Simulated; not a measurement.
# BeInCl3 (model cell, started as cubic perovskite with Be in the octahedra), mode at q = (0, 0.25, 0.25) of 283.0i cm⁻¹, pattern of space group no. 51: energy from the parent against largest atomic shift, fitted and tested on a withheld row

System: BeInCl3 (model cell, started as cubic perovskite with Be in the octahedra), mode at q = (0, 0.25, 0.25) of 283.0i cm⁻¹, pattern of space group no. 51, 4 In, 4 Be and 12 Cl in the cell. Cell as run: a = 4.586, b = 6.485, c = 12.970 Å, angles 90.0, 90.0, 90.0°, 20 atoms. From the study “BeInCl3 (model cell, started as cubic perovskite with Be in the octahedra): a soft mode frozen in”.

Method: DFT PBEsol, scalar-relativistic, plane waves, PAW; PAW set soft_1. Settings shared by all rows: cutoff 420 eV. Each path keeps the symmetry of its pattern, so a lower phase may lie along a pattern not tried. The starting cell was built on a prototype and not taken from a measurement, so the phase need not exist.

The table, with one value held back:

| largest atomic shift (Å) | energy from the parent (meV/atom) |
| --- | --- |
| 0 | 0.00 |
| 0.04 | -0.24 |
| 0.08 | -0.93 |
| 0.14 | -2.55 |
| 0.22 | ? |
| 0.32 | -3.33 |
| 0.45 | 18.66 |

Q: Choose a law, fit it, and give the withheld energy from the parent (largest atomic shift = 0.22 Å).

**Law.** Measured from the parent, where it is zero, the energy is expanded in even powers of the amplitude, as for a mode whose two signs are alike. In symbols, E = c2 u² + c4 u⁴ + c6 u⁶, with energy from the parent in meV/atom.

**Fit.** Least squares on 5 rows gives c2 = -152.479, c4 = 1134.08 and c6 = 365.212.

| largest atomic shift (Å) | computed | fit | computed − fit |
| --- | --- | --- | --- |
| 0.04 | -0.24 | -0.241 | 0.001 |
| 0.08 | -0.93 | -0.929 | -0.001 |
| 0.14 | -2.55 | -2.550 | 0.000 |
| 0.32 | -3.33 | -3.330 | 0.000 |
| 0.45 | 18.66 | 18.660 | 0.000 |

The quadratic term is negative, so the parent is unstable along this mode; the fit's minimum lies at u = 0.255 Å, 5.02 meV/atom down.

**Prediction.** At largest atomic shift = 0.22 Å the law predicts -4.682 meV/atom. The computed value is -4.68 meV/atom, within one unit of its last digit of the prediction. The row lies between fitted rows, so this is an interpolation. The miss is of the size of the rounding of the printed values.

Measured cost of this study's runs, whether or not they are used above (PBEsol, BeInCl3, cutoff 420 eV), all on 8 threads of Intel Xeon Platinum 8581C at 2.30GHz (Emerald Rapids), shared host:

| run | atoms | k-mesh | q-mesh | runs | wall time |
| --- | --- | --- | --- | --- | --- |
| SCF | 5 | 4×4×4 | – | 1 | 0.31 s |
| cell relaxation | 5 | 6×6×6 | – | 3 | 0.7 to 1.8 s each |
| cell relaxation | 5 | 8×8×8 | – | 4 | 0.94 to 40 s each |
| DFPT phonons | 5 | 8×8×8 | – | 1 | 18 s |
| DFPT phonons | 5 | 8×8×8 | 4×4×4 | 1 | 2.9 min |
| SCF | 5 | 8×8×8 | – | 25 | 0.47 to 2 s each |
| cell relaxation | 5 | 6×6×4 | – | 1 | 1.4 s |
| DFPT phonons | 5 | 6×6×4 | – | 1 | 19 s |
| DFPT phonons | 5 | 6×6×6 | – | 1 | 27 s |
| cell relaxation | 5 | 8×4×4 | – | 1 | 1.8 s |
| DFPT phonons | 5 | 8×4×4 | – | 1 | 26 s |
| SCF | 20 | 6×4×2 | – | 7 | 4.4 to 4.7 s each |

[Hosts, paths, dates, database ids (printed as entryN), source tags and the programs' standing remarks are cut or masked in the printed files.]
